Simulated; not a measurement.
## Phonons of ScInPd in the AlB2 type

The plan: relax ScInPd in the AlB2 type, check its phonons, and, if the lattice is stable, compute its Eliashberg function and ρ(T).

Program: an electronic-structure code. Level of theory: DFT PBE, scalar-relativistic, plane waves, PAW; PAW set soft_1. Results are calculated unless marked as measured.

The structure was built from a prototype and need not be the compound's stable phase.

### Step 1. The structure

It takes space group P-6m2 (No. 187, hexagonal). Conventional cell: a = 4.168 Å, b = 4.168 Å, c = 4.377 Å, α = 90.00°, β = 90.00°, γ = 120.00°. Nearest to Sc lie 6 In at 3.25 Å and 6 Pd at 3.25 Å. Nearest to In lie 3 Pd at 2.41 Å and 6 Sc at 3.25 Å. Pd has 3 In at 2.41 Å and 6 Sc at 3.25 Å nearest. Farther neighbours are not listed.

### Step 2. Rough relaxation

The start is far from rest, so a relaxation with loose thresholds does the first part.

Contents of input.yaml:

```yaml
crystal:
  lattice:
    - [4.1681, 0.0, 0.0]
    - [-2.08405, 3.60968, 0.0]
    - [0.0, 0.0, 4.3765]
  atoms:
    - { symbol: Sc, position: [0.0, 0.0, 0.0] }
    - { symbol: In, position: [0.33333333, 0.66666667, 0.5] }
    - { symbol: Pd, position: [0.66666667, 0.33333333, 0.5] }
kpoints:
  mp_grid: { grid: [6, 6, 4] }
hamiltonian:
  xc: pbe
  pseudopotentials: { kind: paw, paw: { folder: soft_1 } }
scf:
  occupations: { method: gaussian, width: 0.1 }
output:
  forces: true
  stress: true
  eigenvalues: true
relax:
  adjacent_minimum: "off"
  f_tol: 0.05
  max_steps: 80
  cell: { stress_tol: 0.5 }
```

On the command line:

```bash
> dft run input.yaml --threads 4 --pin off --max-ram 12288MiB --backend cpu --events-out ev --progress --plain --runs-dir out
```

Numbers of over 12 decimals in the logs are rounded to 6 here.

Log:

```text
The last accepted step is kept in <dir> (removed where the run ends without a failure and the disk answers)
Engine: dft, aarch64-unknown-linux-gnu
Pseudopotentials: kind: paw
Pseudopotential: Sc, paw, valence charge 11, recommended cutoff 420 eV (normal), soft_1/Sc.paw
Pseudopotential: In, paw, valence charge 13, recommended cutoff 420 eV (normal), soft_1/In.paw
Pseudopotential: Pd, paw, valence charge 18, recommended cutoff 420 eV (normal), soft_1/Pd.paw
Functional definition: PBE
  parameter kappa = 0.804
  parameter beta = 0.066725
  exchange = pbe_x(kappa = kappa, mu = beta*pi^2/3)
  correlation = pbe_c(beta = beta)
Crystal: 3 atoms, lattice volume = 65.847 Å³
Basis set: ecut = 420 eV, 1257 PW (Γ), exchange–correlation on 60×60×60 points (8 copies of the dense FFT grid, shifted against one another)
Bands: 26, of which v1, the nominal top of the filled ones, is band 21 counted from 1 (20 counted from 0)
Symmetry: 12 space group operations
Space group: P-6m2 (ITA 187), of the structure as read, at distance tolerance 4.0e-5 Å
k-points: 21 of 144 (time reversal used)
Non-local potential: Sc, projectors of the file, l = 0: 3, l = 1: 2, l = 2: 3, l = 3: 1
Non-local potential: In, projectors of the file, l = 0: 2, l = 1: 2, l = 2: 2, l = 3: 1
Non-local potential: Pd, projectors of the file, l = 0: 2, l = 1: 2, l = 2: 2, l = 3: 1
PAW form: soft (Blöchl's): semilocal exchange-correlation on the pseudo side does not see the compensation charge
PAW one-centre angular grid: Sc, 590 points (default); XC on 64 Gauss nodes
PAW one-centre angular grid: In, 590 points (default); XC on 64 Gauss nodes
PAW one-centre angular grid: Pd, 590 points (default); XC on 64 Gauss nodes
Initial density: superposition of atomic densities (chi_scale 0.1, normalization cell, long waves kept (reshape's long-wave potential 0.00 eV rms))
Initial wavefunctions: pseudopotential atomic-orbital guess
Functional: x = pbe(κ = 0.804, μ = 0.219515), c = pbe(β = 0.066725)
SCF iter   1: F=—  HF=-14720.338092 eV  |F-HF|=—  |Δ(HF+E_count)|=         —  Δρ=4.76e-1  dr2=3.09e2  ethr=3.10e-3  ⟨swp⟩=5.0  Hψ=1985  notcnv=0
preconditioner: auto → Kerker (q_TF=auto, 2.531 Å⁻¹)  [metal: Δε(μ)=0.023 eV  Ē_g=8.199 eV  σ=0.100 eV  W_gap=0.13  n_scr=20 (ndim 8)  ℏωp=23.3 eV  f_vac=0.000  D(μ)=7.95/eV (n_scr^D=120)]
SCF iter   2: F=—  HF=-14709.619231 eV  |F-HF|=—  |Δ(HF+E_count)|=    1.07e1  Δρ=1.78e-1  dr2=4.40e1  ethr=3.10e-3  ⟨swp⟩=3.0  Hψ=1337  notcnv=0
SCF iter   3: F=—  HF=-14707.738556 eV  |F-HF|=—  |Δ(HF+E_count)|=    1.88e0  Δρ=7.01e-2  dr2=7.49e0  ethr=3.10e-3  ⟨swp⟩=2.1  Hψ=947  notcnv=0  defer=2
SCF iter   4: F=—  HF=-14707.166189 eV  |F-HF|=—  |Δ(HF+E_count)|=   5.72e-1  Δρ=3.09e-2  dr2=1.46e0  ethr=3.10e-3  ⟨swp⟩=2.0  Hψ=758  notcnv=0  defer=2
SCF iter   5: F=—  HF=-14707.067490 eV  |F-HF|=—  |Δ(HF+E_count)|=   9.87e-2  Δρ=1.88e-2  dr2=5.73e-1  ethr=3.10e-3  ⟨swp⟩=2.0  Hψ=725  notcnv=0  defer=5
SCF iter   6: F=—  HF=-14707.000102 eV  |F-HF|=—  |Δ(HF+E_count)|=   6.74e-2  Δρ=7.41e-3  dr2=8.92e-2  ethr=1.36e-3  ⟨swp⟩=2.0  Hψ=698  notcnv=0  defer=6
SCF iter   7: F=—  HF=-14706.986283 eV  |F-HF|=—  |Δ(HF+E_count)|=   1.38e-2  Δρ=7.66e-4  dr2=5.26e-4  ethr=2.12e-4  ⟨swp⟩=2.0  Hψ=729  notcnv=0  defer=7
SCF iter   8: F=—  HF=-14706.986474 eV  |F-HF|=—  |Δ(HF+E_count)|=   1.90e-4  Δρ=6.71e-4  dr2=6.60e-4  ethr=1.25e-6  ⟨swp⟩=2.0  Hψ=793  notcnv=0  defer=7
SCF iter   9: F=—  HF=-14706.986393 eV  |F-HF|=—  |Δ(HF+E_count)|=   8.10e-5  Δρ=2.87e-4  dr2=1.20e-4  ethr=1.25e-6  ⟨swp⟩=1.4  Hψ=556  notcnv=0  defer=7
SCF iter  10: F=—  HF=-14706.986375 eV  |F-HF|=—  |Δ(HF+E_count)|=   1.73e-5  Δρ=2.44e-5  dr2=5.54e-7  ethr=2.87e-7  ⟨swp⟩=1.7  Hψ=590  notcnv=0  defer=7
SCF iter  11: F=—  HF=-14706.986363 eV  |F-HF|=—  |Δ(HF+E_count)|=   1.19e-5  Δρ=7.76e-6  dr2=6.37e-8  ethr=2.38e-10  ⟨swp⟩=7.5  Hψ=2449  notcnv=0
SCF iter  12: F=-14706.986363 eV  HF=-14706.986363 eV  |F-HF|=4.84e-10  |Δ(HF+E_count)|=   8.02e-9  Δρ=1.38e-6  dr2=1.91e-9  ethr=1.52e-10  ⟨swp⟩=2.2  Hψ=1791  notcnv=0
SCF 1 converged in 12 iterations: F = -14706.986363 eV  dr2 = 1.91e-9
  greatest PAW one-centre occupation: 1.000 electrons in one spin orbital (limit 2), on the Pd atom at site 2 (counted from 0), in its partial waves of l = 0
relax step   1: F+E_penalty+E_count = -14706.98636329 eV  Δ(F+E_penalty+E_count) = +0.000e0 eV  max|allowed force component| = 1.573e-16 eV/Å  Δτ_max = 0.0000 Å  P = +9.394 GPa  Ω = 65.847 Å³  (12 SCF iters, dr2 threshold 1.00e-7 eV, accepted)
Crystal: 3 atoms, lattice volume = 68.892 Å³
Basis set: ecut = 420 eV, 1351 PW (Γ), exchange–correlation on 60×60×60 points (8 copies of the dense FFT grid, shifted against one another)
Initial density: handed on by an earlier stage of this run
Initial wavefunctions: those handed on with the density
iter 1 solved again at ethr=1.04e-4 eV; its pass at ethr=3.10e-3 eV (dr2=4.35e-2 eV) is discarded
SCF iter   1: F=—  HF=-14707.617142 eV  |F-HF|=—  |Δ(HF+E_count)|=         —  Δρ=6.09e-3  dr2=4.41e-2  ethr=1.04e-4  ⟨swp⟩=1.0  Hψ=3093  notcnv=0
preconditioner: auto → Kerker (q_TF=auto, 2.512 Å⁻¹)  [metal: Δε(μ)=0.034 eV  Ē_g=8.801 eV  σ=0.100 eV  W_gap=0.19  n_scr=20 (ndim 8)  ℏωp=22.8 eV  f_vac=0.000  D(μ)=4.27/eV (n_scr^D=46)]
SCF iter   2: F=—  HF=-14707.611707 eV  |F-HF|=—  |Δ(HF+E_count)|=   5.43e-3  Δρ=3.29e-3  dr2=1.26e-2  ethr=1.04e-4  ⟨swp⟩=1.0  Hψ=547  notcnv=0
SCF iter   3: F=—  HF=-14707.609393 eV  |F-HF|=—  |Δ(HF+E_count)|=   2.31e-3  Δρ=7.00e-4  dr2=7.33e-4  ethr=2.99e-5  ⟨swp⟩=2.0  Hψ=697  notcnv=0
SCF iter   4: F=—  HF=-14707.609271 eV  |F-HF|=—  |Δ(HF+E_count)|=   1.21e-4  Δρ=2.28e-4  dr2=4.87e-5  ethr=1.74e-6  ⟨swp⟩=2.0  Hψ=709  notcnv=0
SCF iter   5: F=—  HF=-14707.609269 eV  |F-HF|=—  |Δ(HF+E_count)|=   1.86e-6  Δρ=6.05e-5  dr2=3.98e-6  ethr=1.16e-7  ⟨swp⟩=2.0  Hψ=706  notcnv=0
SCF iter   6: F=-14707.609269 eV  HF=-14707.609269 eV  |F-HF|=4.87e-9  |Δ(HF+E_count)|=   2.42e-7  Δρ=1.68e-5  dr2=2.30e-7  ethr=7.14e-10  ⟨swp⟩=3.4  Hψ=2261  notcnv=0
SCF 2 converged in 6 iterations: F = -14707.609269 eV  dr2 = 2.30e-7
  greatest PAW one-centre occupation: 0.999 electrons in one spin orbital (limit 2), on the Pd atom at site 2 (counted from 0), in its partial waves of l = 0
relax step   2: F+E_penalty+E_count = -14707.60926911 eV  Δ(F+E_penalty+E_count) = -6.229e-1 eV  max|allowed force component| = 1.758e-16 eV/Å  Δτ_max = 0.0000 Å  P = +0.057 GPa  Ω = 68.892 Å³  energy of the carried Pulay correction = -5.843e-4 eV  (6 SCF iters, dr2 threshold 3.00e-7 eV, accepted)
Crystal: 3 atoms, lattice volume = 67.231 Å³
[...]
SCF iter   4: F=—  HF=-14707.861663 eV  |F-HF|=—  |Δ(HF+E_count)|=   2.07e-4  Δρ=2.47e-4  dr2=4.40e-5  ethr=3.43e-6  ⟨swp⟩=2.0  Hψ=693  notcnv=0
SCF iter   5: F=—  HF=-14707.861653 eV  |F-HF|=—  |Δ(HF+E_count)|=   9.96e-6  Δρ=5.67e-5  dr2=2.69e-6  ethr=1.05e-7  ⟨swp⟩=2.0  Hψ=698  notcnv=0
SCF iter   6: F=-14707.861653 eV  HF=-14707.861653 eV  |F-HF|=5.86e-8  |Δ(HF+E_count)|=   1.30e-7  Δρ=1.33e-5  dr2=1.84e-7  ethr=7.14e-10  ⟨swp⟩=5.4  Hψ=2361  notcnv=0
SCF 3 converged in 6 iterations: F = -14707.861653 eV  dr2 = 1.84e-7
relax step   3: F+E_penalty+E_count = -14707.86165294 eV  Δ(F+E_penalty+E_count) = -2.524e-1 eV  max|allowed force component| = 7.093e-17 eV/Å  Δτ_max = 0.0000 Å  P = -0.690 GPa  Ω = 67.231 Å³  energy of the carried Pulay correction = -3.325e-4 eV  (6 SCF iters, dr2 threshold 3.00e-7 eV, accepted)
[...]
relax step   4: F+E_penalty+E_count = -14708.06846104 eV  Δ(F+E_penalty+E_count) = -2.068e-1 eV  max|allowed force component| = 1.234e-16 eV/Å  Δτ_max = 0.0000 Å  P = -0.542 GPa  Ω = 65.074 Å³  energy of the carried Pulay correction = +1.830e-5 eV  (6 SCF iters, dr2 threshold 3.00e-7 eV, accepted)
[...]
relax step   5: F+E_penalty+E_count = -14708.28639084 eV  Δ(F+E_penalty+E_count) = -2.179e-1 eV  max|allowed force component| = 1.357e-16 eV/Å  Δτ_max = 0.0000 Å  P = -0.279 GPa  Ω = 62.866 Å³  energy of the carried Pulay correction = +3.923e-4 eV  (6 SCF iters, dr2 threshold 3.00e-7 eV, accepted)
[...]
relax step   6: F+E_penalty+E_count = -14708.46922203 eV  Δ(F+E_penalty+E_count) = -1.828e-1 eV  max|allowed force component| = 3.778e-16 eV/Å  Δτ_max = 0.0000 Å  P = +0.532 GPa  Ω = 60.618 Å³  energy of the carried Pulay correction = +7.886e-4 eV  (6 SCF iters, dr2 threshold 3.00e-7 eV, accepted)
[...]
relax step   7: F+E_penalty+E_count = -14708.50983716 eV  Δ(F+E_penalty+E_count) = -4.062e-2 eV  max|allowed force component| = 1.079e-16 eV/Å  Δτ_max = 0.0000 Å  P = +1.442 GPa  Ω = 58.682 Å³  energy of the carried Pulay correction = +1.138e-3 eV  (7 SCF iters, dr2 threshold 3.00e-7 eV, accepted)
[...]
relax step   8: F+E_penalty+E_count = -14708.51306606 eV  Δ(F+E_penalty+E_count) = -3.229e-3 eV  max|allowed force component| = 5.551e-17 eV/Å  Δτ_max = 0.0000 Å  P = +0.469 GPa  Ω = 59.297 Å³  energy of the carried Pulay correction = +1.016e-3 eV  (6 SCF iters, dr2 threshold 3.00e-7 eV, accepted)
[...]
relax step   9: F+E_penalty+E_count = -14708.51341458 eV  Δ(F+E_penalty+E_count) = -3.485e-4 eV  max|allowed force component| = 1.388e-16 eV/Å  Δτ_max = 0.0000 Å  P = +0.017 GPa  Ω = 59.583 Å³  energy of the carried Pulay correction = +9.597e-4 eV  (6 SCF iters, dr2 threshold 3.00e-7 eV, accepted)
Basis set: ecut = 420 eV, 1193 PW (Γ), exchange–correlation on 64×64×48 points (8 copies of the dense FFT grid, shifted against one another)
Initial wavefunctions: pseudopotential atomic-orbital guess (no wavefunctions were taken with the density)
iter 1 solved again at ethr=8.46e-8 eV; its pass at ethr=3.10e-3 eV (dr2=3.55e-5 eV) is discarded
SCF iter   1: F=—  HF=-14708.516391 eV  |F-HF|=—  |Δ(HF+E_count)|=         —  Δρ=1.04e-3  dr2=3.50e-5  ethr=8.46e-8  ⟨swp⟩=3.0  Hψ=3351  notcnv=0
preconditioner: auto → Kerker (q_TF=auto, 2.574 Å⁻¹)  [metal: Δε(μ)=0.045 eV  Ē_g=9.202 eV  σ=0.100 eV  W_gap=0.24  n_scr=20 (ndim 8)  ℏωp=24.5 eV  f_vac=0.000  D(μ)=2.31/eV (n_scr^D=20)]
SCF iter   2: F=—  HF=-14708.517320 eV  |F-HF|=—  |Δ(HF+E_count)|=   9.29e-4  Δρ=5.24e-4  dr2=7.96e-6  ethr=8.32e-8  ⟨swp⟩=2.0  Hψ=955  notcnv=0
SCF iter   3: F=—  HF=-14708.517613 eV  |F-HF|=—  |Δ(HF+E_count)|=   2.93e-4  Δρ=1.18e-4  dr2=6.72e-7  ethr=1.89e-8  ⟨swp⟩=2.2  Hψ=929  notcnv=0
SCF iter   4: F=—  HF=-14708.517631 eV  |F-HF|=—  |Δ(HF+E_count)|=   1.81e-5  Δρ=4.10e-6  dr2=3.45e-9  ethr=1.60e-9  ⟨swp⟩=2.0  Hψ=671  notcnv=0
iter 5 did not close the SCF: its close was put off for the readings that it lacked (scf_convergence_deferred on its scf_iter line)
SCF iter   5: F=-14708.517631 eV  HF=-14708.517631 eV  |F-HF|=3.35e-10  |Δ(HF+E_count)|=   5.71e-9  Δρ=7.70e-7  dr2=5.49e-10  ethr=8.20e-12  ⟨swp⟩=2.0  Hψ=804  notcnv=0
SCF iter   6: F=-14708.517631 eV  HF=-14708.517631 eV  |F-HF|=4.37e-11  |Δ(HF+E_count)|=  9.82e-11  Δρ=3.33e-7  dr2=8.50e-11  ethr=1.31e-12  ⟨swp⟩=1.8  Hψ=1529  notcnv=0
SCF 10 converged in 6 iterations: F = -14708.517631 eV  dr2 = 8.50e-11
relax step  10: F+E_penalty+E_count = -14708.51763136 eV  Δ(F+E_penalty+E_count) = -4.217e-3 eV  max|allowed force component| = 1.511e-16 eV/Å  Δτ_max = 0.0000 Å  P = +0.207 GPa  Ω = 59.583 Å³  stress off target by 3.25e-1 GPa  SCF on the basis re-selected at this cell (its energy is not comparable with the rows above)  (6 SCF iters)
basis re-selected at this cell: Δ(F+E_penalty+E_count) = -4.217e-3 eV, ΔP = +0.190 GPa vs the last step (what re-selecting the basis moved, of the pressure what is left beyond the Pulay correction that the steps carried, after the strain that the cell walked since its last selection, with what the two solves' SCF thresholds leave and, on support functions, any second-order correction that the steps lacked; it is no measure of the basis error at this ecutwfc). The dense FFT grid was sized anew with the basis: this SCF ran on 32×32×24 points, the steps before it on 30×30×30, so part of this shift can come from that change (see relax.cell in the input reference). [rest of the remark cut]
SCF converged after 6 iterations
Free energy (F): -14708.517631 eV
Harris-Foulkes:  -14708.517631 eV  (|F-HF|=4.37e-11)
Internal energy: -14708.506064 eV  (E = F + TS)
E sigma→0 (E₀):  -14708.511848 eV
Entropy (-TS):   -0.011567 eV (-3.856 meV/atom)
Fermi energy:    13.512565 eV
--- Per-component energies (eV) ---
  E_band       = -364.314131
  E_kinetic    = 875.676031
  E_local      = -4085.650715  (includes V_loc(G=0)·N_el)
  E_nonlocal   = 838.602574
  E_hartree    = 1627.735141
  E_xc         = -368.788434
  E_vxc        = -372.030389  (∫ρ·V_xc dr)
  E_paw        = -9010.272890  (= ΣΔE_a)
  E_vpaw       = -876.382633  (= ΣTr[D̂ρ^β])
  E_aug_tail   = 0.000415  (compensation charges beyond the density's cutoff)
  E_ewald      = -4585.808186
  E_smearing   = -0.011567  (= −TS)
  E_closure    = 0.000000  (closes the sum)
  Σ components = -14708.517631   (vs F -14708.517631, Δ=0.00e0)
--- Forces (eV/Å), atoms counted from 1 ---
  atom   1  Sc     0.00000000    -0.00000000    -0.00000000
  atom   2  In     0.00000000    -0.00000000    -0.00000000
  atom   3  Pd    -0.00000000     0.00000000     0.00000000
  max |Σ_I F_I| component: 1.02e-16 eV/Å
--- Stress (GPa, compression-positive) ---
        0.325193       0.000000       0.000000
       -0.000000       0.325193       0.000000
        0.000000       0.000000      -0.029698
  P = ⅓ Tr σ = 0.2069 GPa (2.069 kbar)
--- Band table (eV; the first three rows and the last of 21) ---
  k-point 0: bands = [... 17 lower, 11.3834, 11.3834, 13.0083, 13.0083, 13.3032, 16.0472, 16.0472, 16.4186, ... 1 higher]
  k-point 1: bands = [... 17 lower, 10.7220, 10.7220, 13.9577, 14.0675, 14.0675, 15.0626, 15.0626, 16.6581, ... 1 higher]
  k-point 2: bands = [... 17 lower, 10.2413, 10.2413, 12.8913, 14.5131, 14.5131, 15.4212, 15.4212, 17.3317, ... 1 higher]
  k-point 20: bands = [... 17 lower, 10.8181, 11.1840, 12.5123, 13.2010, 13.2324, 13.8230, 15.9813, 16.2773, ... 1 higher]
--- Relaxed structure (9 steps of the walk, 9 accepted, 1 SCFs on fresh bases) ---
  F+E_penalty+E_count = -14708.51763136 eV   max|allowed force component| = 1.511e-16 eV/Å   (the final SCF, on the basis selected at the relaxed cell)
  cell:  # Å, volume = 59.5826 Å³
    - [4.682513, 5.711135205009278e-17, 0]
    - [-2.341257, 4.055175, 0]
    - [0, 0, 3.137838]
  atoms:
    - { symbol: Sc, position: [0, 0, 0] }
    - { symbol: In, position: [0.333333, 0.666667, 0.5] }
    - { symbol: Pd, position: [0.666667, 0.333333, 0.5] }
```

Elapsed: 12 s, on 4 threads of Arm Neoverse V1, shared host; peak memory 0.43 GiB.

Step by step:

```csv
step,energy less that of the first step (eV),largest force component (eV/Å),pressure (GPa),volume (Å³)
1,0.0000,0.0000,9.39,65.85
2,-0.6229,0.0000,0.06,68.89
3,-0.8753,0.0000,-0.69,67.23
4,-1.0821,0.0000,-0.54,65.07
5,-1.3000,0.0000,-0.28,62.87
6,-1.4829,0.0000,0.53,60.62
7,-1.5235,0.0000,1.44,58.68
8,-1.5267,0.0000,0.47,59.30
9,-1.5271,0.0000,0.02,59.58
10*,-1.5313,0.0000,0.21,59.58
```

Relaxation steps marked * repeat the geometry before them on a plane-wave basis chosen anew for their cell, so energy and pressure can jump there.

The run keeps the 12 symmetry operations that it works with, so distortions that break them were not tested.

```csv
cell as run,before,after,change
a (Å),4.168,4.683,+12.3 %
b (Å),4.168,4.683,+12.3 %
c (Å),4.377,3.138,-28.3 %
volume (Å³/atom),21.95,19.86,-9.5 %
```

Final coordinates:

```
Sc In Pd
1.0
     4.68251    0.00000    0.00000
    -2.34126    4.05518    0.00000
     0.00000    0.00000    3.13784
Sc In Pd
1 1 1
Direct
  0.00000 0.00000 0.00000
  0.33333 0.66667 0.50000
  0.66667 0.33333 0.50000
```

This step gave:

```
pressure          : 0.2069 GPa
volume per atom   : 19.86 Å³/atom
metallic on mesh  : yes
gap on the k-mesh : 0 eV
```

The largest force is now zero by symmetry and the largest stress component 0.33 GPa.

### Step 3. Relaxing cell and atoms

The structure is brought to rest under this functional.

input.yaml, the sections that differ from step 2:

```yaml
crystal:
  lattice:
    - [4.6825130473, 0.0, 0.0]
    - [-2.3412565237, 4.0551752525, 0.0]
    - [0.0, 0.0, 3.1378383988]
  atoms:
    - { symbol: Sc, position: [0.0, 0.0, 0.0] }
    - { symbol: In, position: [0.3333333333, 0.6666666667, 0.5] }
    - { symbol: Pd, position: [0.6666666667, 0.3333333333, 0.5] }
kpoints:
  mp_grid: { grid: [9, 9, 10] }
relax:
  adjacent_minimum: "off"
  f_tol: 0.005
  max_steps: 80
  cell: { stress_tol: 0.05 }
# hamiltonian, scf, output: as in step 2
```

Log:

```text
[the first part of the log is left out]
  E_vxc        = -371.846868  (∫ρ·V_xc dr)
  E_paw        = -9010.199145  (= ΣΔE_a)
  E_vpaw       = -876.256357  (= ΣTr[D̂ρ^β])
  E_aug_tail   = 0.000413  (compensation charges beyond the density's cutoff)
  E_ewald      = -4570.040316
  E_smearing   = -0.006771  (= −TS)
  E_closure    = 0.000000  (closes the sum)
  Σ components = -14708.506296   (vs F -14708.506296, Δ=0.00e0)
[...]
--- Stress (GPa, compression-positive) ---
        0.000895       0.000000       0.000000
        0.000000       0.000895       0.000000
        0.000000       0.000000       0.000401
  P = ⅓ Tr σ = 0.0007 GPa (0.007 kbar)
--- Band table (eV; the first three rows and the last of 72) ---
[...]
--- Relaxed structure (4 steps of the walk, 4 accepted, 1 SCFs on fresh bases) ---
[...]
cell:  # Å, volume = 59.9914 Å³
    - [4.649983, 2.8666960261390902e-11, 0.0]
    - [-2.324991, 4.027003, 0.0]
    - [0.0, 0.0, 3.203727]
  atoms:
    - { symbol: Sc, position: [0, 0, 0.0] }
    - { symbol: In, position: [0.333333, 0.666667, 0.5] }
    - { symbol: Pd, position: [0.666667, 0.333333, 0.5] }
```

Elapsed: 17 s, on 4 threads; peak memory 0.51 GiB.

The steps of the relaxation:

```csv
step,energy less that of the first step (eV),largest force component (eV/Å),pressure (GPa),volume (Å³)
1,0.0000,0.0000,-0.10,59.58
2,-0.0079,0.0000,0.12,59.94
3,-0.0079,0.0000,-0.10,60.05
4,-0.0079,0.0000,0.00,59.99
5,-0.0080,0.0000,0.00,59.99
```

The log counts 1 steps on a newly chosen plane-wave basis, not all of them marked here; energy and pressure can jump at such steps.

```csv
"conventional cell, symmetrised",before,after,change
a (Å),4.683,4.650,-0.7 %
b (Å),4.683,4.650,-0.7 %
c (Å),3.138,3.204,+2.1 %
volume (Å³/atom),19.86,20.00,+0.7 %
```

Final coordinates:

```xyz
3
Lattice="4.6500 0.0000 0.0000 -2.3250 4.0270 0.0000 0.0000 0.0000 3.2037" Properties=species:S:1:pos:R:3 pbc="T T T"
Sc    0.0000    0.0000    0.0000
In    0.0000    2.6847    1.6019
Pd    2.3250    1.3423    1.6019
```

This step gave:

* pressure: 7.30e-4 GPa
* volume per atom: 20.00 Å³/atom

The largest force is now zero by symmetry and the largest stress component 9.0e-4 GPa.

(Part 1 of 3 ends here.)

[Logs are printed without paths, hosts, clocks, repeated set-up lines and the standing remarks that a program may print on its own settings, such as how far it seeks lower states.]

[Hosts, paths, dates, database ids (printed as entryN), source tags and the programs' standing remarks are cut or masked in the printed files.]
